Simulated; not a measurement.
# λ, α²F and ρ(T) of TaSnPd in the AlB2 type

Aim: how strongly do electrons couple to phonons in TaSnPd in the AlB2 type, and what resistivity does that give?

Program: an electronic-structure code. Level of theory: DFT PBE, scalar-relativistic, plane waves, PAW; PAW set soft_1. Results are calculated unless marked as measured.

This is a report of a sequence of runs, with most program output left out.

The structure was built from a prototype and need not be the compound's stable phase.

## 1. Set-up

The structure is hexagonal, space group P-6m2 (No. 187). Conventional cell: a = 4.037 Å, b = 4.037 Å, c = 4.239 Å, α = 90.00°, β = 90.00°, γ = 120.00°. Ta has 6 Pd at 3.15 Å and 6 Sn at 3.15 Å nearest. Nearest to Sn lie 3 Pd at 2.33 Å and 6 Ta at 3.15 Å. Nearest to Pd lie 3 Sn at 2.33 Å and 6 Ta at 3.15 Å. Farther neighbours are not listed.

Coordinates:

```cif
data_structure
_symmetry_space_group_name_H-M 'P-6m2'
_symmetry_Int_Tables_number 187
_cell_length_a 4.0375
_cell_length_b 4.0375
_cell_length_c 4.2394
_cell_angle_alpha 90.000
_cell_angle_beta 90.000
_cell_angle_gamma 120.000
_cell_volume 59.85
loop_
_atom_site_label
_atom_site_type_symbol
_atom_site_symmetry_multiplicity
_atom_site_Wyckoff_symbol
_atom_site_fract_x
_atom_site_fract_y
_atom_site_fract_z
_atom_site_occupancy
Ta1 Ta 1 a 0.00000 0.00000 0.00000 1
Sn1 Sn 1 d 0.33333 0.66667 0.50000 1
Pd1 Pd 1 f 0.66667 0.33333 0.50000 1
```

## 2. Rough relaxation

The start is far from rest, so a relaxation with loose thresholds does the first part.

Input file input.yaml:

```yaml
crystal:
  lattice:
    - [4.03748, 0.0, 0.0]
    - [-2.01874, 3.49656, 0.0]
    - [0.0, 0.0, 4.23936]
  atoms:
    - { symbol: Ta, position: [0.0, 0.0, 0.0] }
    - { symbol: Sn, position: [0.33333333, 0.66666667, 0.5] }
    - { symbol: Pd, position: [0.66666667, 0.33333333, 0.5] }
kpoints:
  mp_grid: { grid: [6, 6, 6] }
hamiltonian:
  xc: pbe
  pseudopotentials: { kind: paw, paw: { folder: soft_1 } }
scf:
  occupations: { method: gaussian, width: 0.1 }
output:
  forces: true
  stress: true
  eigenvalues: true
relax:
  adjacent_minimum: "off"
  f_tol: 0.05
  max_steps: 80
  cell: { stress_tol: 0.5 }
```

On the command line:

```sh
> dft run input.yaml --threads 4 --pin off --max-ram 12288MiB --backend cpu --events-out ev --progress --plain --runs-dir out
```

Wall time 23 s (4 threads of Intel Xeon 6975P-C (Granite Rapids), shared host); peak memory 0.56 GiB; 82 s of CPU time.

Relaxation path:

| step | energy less that of the first step (eV) | largest force component (eV/Å) | pressure (GPa) | volume (Å³) |
| --- | --- | --- | --- | --- |
| 1 | 0.0000 | 0.0000 | 10.54 | 59.85 |
| 2 | -0.8219 | 0.0000 | -0.01 | 61.56 |
| 3 | -1.2272 | 0.0000 | -0.28 | 59.96 |
| 4 | -1.5859 | 0.0000 | -0.19 | 58.30 |
| 5 | -1.9467 | 0.0000 | 0.92 | 56.45 |
| 6 | -2.2591 | 0.0000 | 1.84 | 54.92 |
| 7 | -2.4584 | 0.0000 | 3.16 | 53.64 |
| 8 | -2.4755 | 0.0000 | -0.28 | 54.55 |
| 9 | -2.4805 | 0.0000 | -0.12 | 54.56 |
| 10* | -2.4897 | 0.0000 | 0.25 | 54.56 |
| 11 | -2.4902 | 0.0000 | 0.01 | 54.62 |
| 12* | -2.4903 | 0.0000 | 0.01 | 54.62 |

Relaxation steps marked * repeat the geometry before them on a plane-wave basis chosen anew for their cell, so energy and pressure can jump there.

Forces are held to the 12 operations that the run works with; a distortion that breaks them can't arise in this run.

| cell as run | before | after | change |
| --- | --- | --- | --- |
| a (Å) | 4.037 | 4.606 | +14.1 % |
| b (Å) | 4.037 | 4.606 | +14.1 % |
| c (Å) | 4.239 | 2.973 | -29.9 % |
| volume (Å³/atom) | 19.95 | 18.21 | -8.7 % |

The relaxed structure:

```cif
data_structure
_symmetry_space_group_name_H-M 'P 1'
_symmetry_Int_Tables_number 1
_cell_length_a 4.6064
_cell_length_b 4.6064
_cell_length_c 2.9725
_cell_angle_alpha 90.000
_cell_angle_beta 90.000
_cell_angle_gamma 120.000
_cell_volume 54.62
loop_
_atom_site_label
_atom_site_type_symbol
_atom_site_fract_x
_atom_site_fract_y
_atom_site_fract_z
_atom_site_occupancy
Ta1 Ta 0.00000 0.00000 0.00000 1
Sn2 Sn 0.33333 0.66667 0.50000 1
Pd3 Pd 0.66667 0.33333 0.50000 1
```

Numbers from this step:

```
pressure          : 0.01168 GPa
volume per atom   : 18.21 Å³/atom
metallic on mesh  : yes
gap on the k-mesh : 0 eV
```

The largest force is now zero by symmetry and the largest stress component 0.017 GPa.

## 3. Relaxation

Lattice constant and positions set the bands and the force constants, so the cell is relaxed first.

input.yaml, the sections that differ from step 2:

```yaml
crystal:
  lattice:
    - [4.6064191389, 0.0, 0.0]
    - [-2.3032095695, 3.9892759948, 0.0]
    - [0.0, 0.0, 2.9725128449]
  atoms:
    - { symbol: Ta, position: [0.0, 0.0, 0.0] }
    - { symbol: Sn, position: [0.3333333333, 0.6666666667, 0.5] }
    - { symbol: Pd, position: [0.6666666667, 0.3333333333, 0.5] }
kpoints:
  mp_grid: { grid: [9, 9, 10] }
relax:
  adjacent_minimum: "off"
  f_tol: 0.005
  max_steps: 80
  cell: { stress_tol: 0.05 }
# hamiltonian, scf, output: as in step 2
```

It took 23 s on 4 threads; peak memory 0.63 GiB.

Step by step:

| step | energy less that of the first step (eV) | largest force component (eV/Å) | pressure (GPa) | volume (Å³) |
| --- | --- | --- | --- | --- |
| 1 | 0.0000 | 0.0000 | 0.13 | 54.62 |
| 2 | 0.0001 | 0.0000 | -0.69 | 54.94 |
| 3 | -0.0011 | 0.0000 | 0.33 | 54.58 |
| 4 | -0.0011 | 0.0000 | -0.12 | 54.73 |
| 5 | -0.0012 | 0.0000 | 0.00 | 54.69 |
| 6 | -0.0012 | 0.0000 | 0.00 | 54.69 |

The log counts 1 steps on a newly chosen plane-wave basis, not all of them marked here; energy and pressure can jump at such steps. Relaxation step 2 was tried and not accepted.

| conventional cell, symmetrised | before | after | change |
| --- | --- | --- | --- |
| a (Å) | 4.606 | 4.596 | -0.2 % |
| b (Å) | 4.606 | 4.596 | -0.2 % |
| c (Å) | 2.973 | 2.989 | +0.6 % |
| volume (Å³/atom) | 18.21 | 18.23 | +0.1 % |

The relaxed structure:

```xyz
3
Lattice="4.5964 0.0000 0.0000 -2.2982 3.9806 0.0000 0.0000 0.0000 2.9889" Properties=species:S:1:pos:R:3 pbc="T T T"
Ta    0.0000    0.0000    0.0000
Sn    0.0000    2.6537    1.4945
Pd    2.2982    1.3269    1.4945
```

This step gave:

```
pressure        : -7.70e-4 GPa
volume per atom : 18.23 Å³/atom
```

The largest force is now zero by symmetry and the largest stress component 0.0021 GPa.

## 4. Relaxing tightly for phonons

No force is left; the cell is relaxed once more with another smearing and tight thresholds.

input.yaml, the sections that differ from step 3:

```yaml
crystal:
  lattice:
    - [4.596379486, 0.0, 0.0]
    - [-2.298189743, 3.9805814003, 0.0]
    - [0.0, 0.0, 2.9889061947]
  atoms:
    - { symbol: Ta, position: [0.0, 0.0, 0.0] }
    - { symbol: Sn, position: [0.3333333333, 0.6666666667, 0.5] }
    - { symbol: Pd, position: [0.6666666667, 0.3333333333, 0.5] }
kpoints:
  mp_grid: { grid: [6, 6, 10] }
scf:
  occupations: { method: methfessel_paxton, width: 0.2 }
relax:
  adjacent_minimum: "off"
  f_tol: 0.001
  max_steps: 60
  cell: { stress_tol: 0.01 }
# hamiltonian, output: as in step 3
```

The job ended after 12 s (4 threads; peak memory 0.57 GiB).

Little changed from the start: no atom moved by 0.005 Å and no cell edge by 0.1 %.

Numbers from this step:

* pressure: 1.71e-4 GPa
* volume per atom: 18.22 Å³/atom

The largest force is now zero by symmetry and the largest stress component 2.0e-4 GPa, small enough for phonons.

## 5. Phonons by linear response: q 2×2×2, k 4×4×6

Before any scattering is computed, the phonons show whether the structure is a minimum.

Input file input.yaml:

```yaml
crystal:
  lattice:
    - [4.5937769886, 0.0, 0.0]
    - [-2.2968884943, 3.9783275714, 0.0]
    - [0.0, 0.0, 2.9916590397]
  atoms:
    - { symbol: Ta, position: [0.0, 0.0, 0.0] }
    - { symbol: Sn, position: [0.3333333333, 0.6666666667, 0.5] }
    - { symbol: Pd, position: [0.6666666667, 0.3333333333, 0.5] }
kpoints:
  mp_grid: { grid: [4, 4, 6] }
hamiltonian:
  xc: pbe
  pseudopotentials: { kind: paw, paw: { folder: soft_1 } }
scf:
  occupations: { method: methfessel_paxton, width: 0.2 }
output:
  eigenvalues: true
phonons:
  method: dfpt
  qmesh: [2, 2, 2]
  temperatures: { t_max: 1000, t_step: 50 }
  qpath:
    path:
      - [[0.0, 0.0, 0.0], [0.5, 0.0, 0.0], [0.33333333, 0.33333333, 0.0], [0.0, 0.0, 0.0], [0.0, 0.0, 0.5], [0.5, 0.0, 0.5], [0.33333333, 0.33333333, 0.5], [0.0, 0.0, 0.5]]
      - [[0.5, 0.0, 0.5], [0.5, 0.0, 0.0]]
      - [[0.33333333, 0.33333333, 0.5], [0.33333333, 0.33333333, 0.0]]
    npoints: 10
```

Run time: 35 s. Hardware: 4 threads; peak memory 0.66 GiB.

Numbers from this step:

```
zero point energy                                                              : 0.06720 eV/cell
share of imaginary modes in the plain interpolation between solved wavevectors : 0
highest frequency, solved or plainly interpolated                              : 219.2 cm⁻¹
Debye temperature (second moment)                                              : 243 K
```

Solved on the 2×2×2 mesh alone; all other wavevectors are interpolated. Phonon branches along the path, in cm⁻¹:

| point | branch 1 | branch 2 | branch 3 | branch 4 | branch 5 | branch 6 | branch 7 | branch 8 | branch 9 |
| --- | --- | --- | --- | --- | --- | --- | --- | --- | --- |
| Γ | 0 | 0 | 0 | 46 | 98 | 135 | 135 | 211 | 211 |
| halfway | 29 | 37 | 59 | 81 | 93 | 115 | 118 | 203 | 216 |
| M | 54 | 54 | 73 | 82 | 87 | 88 | 135 | 187 | 219 |
| halfway | 47 | 59 | 73 | 77 | 81 | 93 | 144 | 184 | 218 |
| K | 43 | 64 | 69 | 73 | 78 | 94 | 156 | 179 | 217 |
| halfway | 29 | 42 | 61 | 91 | 92 | 108 | 118 | 201 | 216 |
| Γ | 0 | 0 | 0 | 46 | 98 | 135 | 135 | 211 | 211 |
| halfway | 59 | 59 | 75 | 88 | 128 | 128 | 134 | 208 | 208 |
| A | 97 | 97 | 100 | 108 | 111 | 111 | 172 | 205 | 205 |
| halfway | 84 | 85 | 101 | 112 | 115 | 122 | 175 | 194 | 206 |
| L | 70 | 90 | 105 | 108 | 120 | 125 | 178 | 179 | 207 |
| halfway | 64 | 93 | 105 | 107 | 122 | 132 | 171 | 179 | 208 |
| H | 58 | 95 | 105 | 106 | 123 | 144 | 158 | 179 | 209 |
| halfway | 79 | 85 | 101 | 111 | 117 | 125 | 176 | 189 | 207 |
| A | 97 | 97 | 100 | 108 | 111 | 111 | 172 | 205 | 205 |
| jump to L | 70 | 90 | 105 | 108 | 120 | 125 | 178 | 179 | 207 |
| halfway | 63 | 76 | 92 | 94 | 103 | 125 | 144 | 183 | 214 |
| M | 54 | 54 | 73 | 82 | 87 | 88 | 135 | 187 | 219 |
| jump to H | 58 | 95 | 105 | 106 | 123 | 144 | 158 | 179 | 209 |
| halfway | 50 | 86 | 88 | 93 | 96 | 138 | 154 | 171 | 213 |
| K | 43 | 64 | 69 | 73 | 78 | 94 | 156 | 179 | 217 |

Among the solved wavevectors the lowest mode, translations apart, is 46.4 cm⁻¹, so these are real on this k mesh.

## 6. Coupling and resistivity: q 2×2×2, k 4×4×6, scattering 8×8×8

A first run on coarse meshes.

Edit input.yaml of step 5 so:

```diff
@@ -28 +28,6 @@
     npoints: 10
+  electrical_resistivity:
+    mesh: [8, 8, 8]
+    temperatures: [20.0, 50.0, 77.0, 100.0, 150.0, 200.0, 300.0, 400.0, 600.0, 800.0]
+  superconductivity: { mesh: [8, 8, 8], eliashberg_equations: false }
+  electron_occupations: "off"
```

The job ended after 59 s (4 threads; peak memory 0.78 GiB; 3.5 min of CPU time).

Numbers from this step:

| Property | Result |
| --- | --- |
| resistivity at 300 K | 69.37 μΩ cm, mean of the axes |
| coupling constant λ | 0.77 |
| density of states at the Fermi level | 1.321 states/eV a spin and cell |
| log mean phonon energy ħω_log | 10.41 meV |
| transport coupling constant λ_tr | 0.7055, 0.7055, 0.8904 (xx, yy, zz) |
| Drude plasma energy | 3.452, 3.452, 3.798 eV (xx, yy, zz) |
| resistivity times mean free path | 14.45, 14.45, 11.25 × 10⁻¹⁶ Ω m² (xx, yy, zz) |
| second-moment phonon energy ħω₂ | 11.88 meV |

Table of Eliashberg function α²F by phonon energy; read off at these points:

| phonon energy (meV) | α²F | α²F tr |
| --- | --- | --- |
| 0.50 | 0 | 0 |
| 1.00 | 1.2e-4 | 2.1e-5 |
| 1.50 | 6.3e-4 | 2.6e-4 |
| 2.00 | 0.00242 | 0.00106 |
| 2.50 | 0.00542 | 0.00255 |
| 3.00 | 0.00936 | 0.00525 |
| 3.50 | 0.0155 | 0.0102 |
| 4.00 | 0.0227 | 0.0173 |
| 4.50 | 0.0343 | 0.0285 |
| 5.00 | 0.0535 | 0.0470 |
| 5.50 | 0.126 | 0.121 |
| 6.00 | 0.145 | 0.150 |
| 6.50 | 0.139 | 0.156 |
| 7.00 | 0.139 | 0.163 |
| 7.50 | 0.174 | 0.197 |
| 8.00 | 0.188 | 0.202 |
| 8.50 | 0.201 | 0.213 |
| 9.00 | 0.222 | 0.243 |
| 9.50 | 0.261 | 0.311 |
| 10.00 | 0.378 | 0.434 |
| 10.50 | 0.580 | 0.647 |
| 11.00 | 0.539 | 0.632 |
| 11.50 | 0.537 | 0.592 |
| 12.00 | 0.776 | 0.671 |
| 12.42 | 1.08 | 0.816 |
| 12.50 | 1.00 | 0.758 |
| 13.00 | 0.398 | 0.327 |
| 13.50 | 0.337 | 0.283 |
| 14.00 | 0.201 | 0.190 |
| 14.33 | 0.473 | 0.440 |
| 14.50 | 0.410 | 0.382 |
| 15.00 | 0.322 | 0.317 |
| 15.50 | 0.192 | 0.195 |
| 16.00 | 0.158 | 0.149 |
| 16.50 | 0.0946 | 0.0934 |
| 17.00 | 0.0635 | 0.0726 |
| 17.50 | 0.0355 | 0.0434 |
| 18.00 | 0.0216 | 0.0273 |
| 18.50 | 0.0190 | 0.0232 |
| 19.00 | 0.0133 | 0.0152 |
| 19.50 | 0.0140 | 0.0149 |
| 20.00 | 0.0152 | 0.0148 |
| 20.50 | 0.0343 | 0.0263 |
| 21.00 | 0.0473 | 0.0429 |
| 21.50 | 0.0437 | 0.0453 |
| 22.00 | 0.0396 | 0.0471 |
| 22.50 | 0.0673 | 0.0741 |
| 23.00 | 0.0740 | 0.0834 |
| 23.50 | 0.0581 | 0.0639 |
| 24.00 | 0.0469 | 0.0495 |
| 24.50 | 0.0422 | 0.0414 |
| 25.00 | 0.0369 | 0.0328 |
| 25.50 | 0.0511 | 0.0413 |
| 26.00 | 0.0797 | 0.0829 |
| 26.50 | 0.0653 | 0.0827 |
| 27.00 | 0.0313 | 0.0437 |

Resistivity, by row:

| T (K) | ρ_xx (μΩ cm) | ρ_yy | ρ_zz | ρ by Ziman's lowest order, mean | ρ by relaxation times, mean | within 2 % of the coarser mesh |
| --- | --- | --- | --- | --- | --- | --- |
| 20 | 0.4418 | 0.4418 | 0.3058 | 0.6364 | 0.4233 | no |
| 50 | 6.314 | 6.314 | 6.243 | 7.214 | 6.107 | no |
| 77 | 13.54 | 13.54 | 13.97 | 14.63 | 13.21 | no |
| 100 | 19.65 | 19.65 | 20.33 | 20.87 | 19.19 | no |
| 150 | 32.49 | 32.49 | 33.37 | 34.01 | 31.69 | no |
| 200 | 45.02 | 45.02 | 45.76 | 46.8 | 43.79 | no |
| 300 | 69.45 | 69.45 | 69.2 | 71.66 | 67.2 | no |
| 400 | 93.04 | 93.04 | 91.05 | 95.65 | 89.63 | no |
| 600 | 137.8 | 137.8 | 130.3 | 141.5 | 131.7 | no |
| 800 | 180.2 | 180.2 | 164.4 | 185.4 | 170.8 | no |

By its own test the run is not converged in the mesh. λ = 0.77 and 69.4 μΩ cm at 300 K. The run's own test puts 38 % between its two finest meshes on the component of the resistivity at 300 K that moves most, so it is not converged. By the run's own test λ moves by 17 % between its two finest scattering meshes.

## 7. Resistivity: q 3×3×2, k 6×6×8, scattering 8×8×12

The next rung changes the q mesh, which sets the reach of the force constants and couplings; the k mesh of the density and its response; the scattering mesh, which samples the Fermi surface.

Edit input.yaml of step 6 so:

```diff
@@ -10,3 +10,3 @@
 kpoints:
-  mp_grid: { grid: [4, 4, 6] }
+  mp_grid: { grid: [6, 6, 8] }
 hamiltonian:
@@ -20,3 +20,3 @@
   method: dfpt
-  qmesh: [2, 2, 2]
+  qmesh: [3, 3, 2]
   temperatures: { t_max: 1000, t_step: 50 }
@@ -29,5 +29,4 @@
   electrical_resistivity:
-    mesh: [8, 8, 8]
+    mesh: [8, 8, 12]
     temperatures: [20.0, 50.0, 77.0, 100.0, 150.0, 200.0, 300.0, 400.0, 600.0, 800.0]
-  superconductivity: { mesh: [8, 8, 8], eliashberg_equations: false }
-  electron_occupations: "off"
+  superconductivity: { mesh: [8, 8, 12] }
```

The job ended after 2.8 min (4 threads; peak memory 0.89 GiB).

This step gave:

```yaml
zero_point_energy: 0.06677 eV/cell
highest_frequency_solved_or_plainly_interpolated: 219.4 cm⁻¹
resistivity_at_300_k: 77.12 μΩ cm, mean of the axes
coupling_constant_lambda: 0.8405
density_of_states_at_the_fermi_level: 1.315 states/eV a spin and cell
log_mean_phonon_energy_omega_log: 9.865 meV
transport_coupling_constant_lambda_tr: 0.7677, 0.7677, 0.9361 (xx, yy, zz)
drude_plasma_energy: 3.415, 3.415, 3.794 eV (xx, yy, zz)
resistivity_times_mean_free_path: 14.63, 14.63, 11.85 × 10⁻¹⁶ Ω m² (xx, yy, zz)
second_moment_phonon_energy_omega: 11.16 meV
```

By its own test the run is not converged in the mesh. λ = 0.841 and 77.1 μΩ cm at 300 K, against 0.77 and 69.4 in the run with q 2×2×2, k 4×4×6, scattering 8×8×8 (+9.2 % and +11.2 %). The run's own test puts 30 % between its two finest meshes on the component of the resistivity at 300 K that moves most, more than that change.

## 8. Coupling and resistivity: scattering mesh 12×12×16

The next rung changes the scattering mesh, which samples the Fermi surface.

Edit input.yaml of step 7 so:

```diff
@@ -29,4 +29,4 @@
   electrical_resistivity:
-    mesh: [8, 8, 12]
+    mesh: [12, 12, 16]
     temperatures: [20.0, 50.0, 77.0, 100.0, 150.0, 200.0, 300.0, 400.0, 600.0, 800.0]
-  superconductivity: { mesh: [8, 8, 12] }
+  superconductivity: { mesh: [12, 12, 16] }
```

Run time: 2.5 min. Hardware: 4 threads; peak memory 1.1 GiB.

This step gave:

```
resistivity at 300 K                 : 79.35 μΩ cm, mean of the axes
coupling constant λ                  : 0.8522
density of states at the Fermi level : 1.396 states/eV a spin and cell
log mean phonon energy ħω_log        : 9.913 meV
transport coupling constant λ_tr     : 0.809, 0.809, 0.9702 (xx, yy, zz)
Drude plasma energy                  : 3.536, 3.536, 3.524 eV (xx, yy, zz)
resistivity times mean free path     : 13.81, 13.81, 12.56 × 10⁻¹⁶ Ω m² (xx, yy, zz)
second-moment phonon energy ħω₂      : 11.35 meV
```

Resistivity, by row:

| T (K) | ρ_xx (μΩ cm) | ρ_yy | ρ_zz | ρ by Ziman's lowest order, mean | ρ by relaxation times, mean | within 2 % of the coarser mesh |
| --- | --- | --- | --- | --- | --- | --- |
| 20 | 0.5116 | 0.5116 | 0.504 | 0.8266 | 0.5306 | no |
| 50 | 7.408 | 7.408 | 8.738 | 8.82 | 7.66 | no |
| 77 | 15.4 | 15.4 | 18.36 | 17.35 | 15.96 | no |
| 100 | 22.06 | 22.06 | 26.22 | 24.45 | 22.85 | no |
| 150 | 35.95 | 35.95 | 42.36 | 39.38 | 37.15 | no |
| 200 | 49.41 | 49.41 | 57.69 | 53.86 | 50.89 | no |
| 300 | 75.75 | 75.75 | 86.55 | 82.04 | 77.41 | no |
| 400 | 101.4 | 101.4 | 113 | 109.3 | 102.7 | no |
| 600 | 150.4 | 150.4 | 158.4 | 160.9 | 149.6 | no |
| 800 | 196.6 | 196.6 | 195.5 | 209.3 | 192.1 | no |

By its own test the run is not converged in the mesh. λ = 0.852 and 79.3 μΩ cm at 300 K, against 0.841 and 77.1 in the run with q 3×3×2, k 6×6×8, scattering 8×8×12 (+1.4 % and +2.9 %). The run's own test puts 13 % between its two finest meshes on the component of the resistivity at 300 K that moves most, more than that change. By the run's own test λ moves by 14 % between its two finest scattering meshes.

(Continued in part 2 of 2.)

[Logs are printed without paths, hosts, clocks, repeated set-up lines and the standing remarks that a program may print on its own settings, such as how far it seeks lower states.]

[Hosts, paths, dates, database ids (printed as entryN), source tags and the programs' standing remarks are cut or masked in the printed files.]
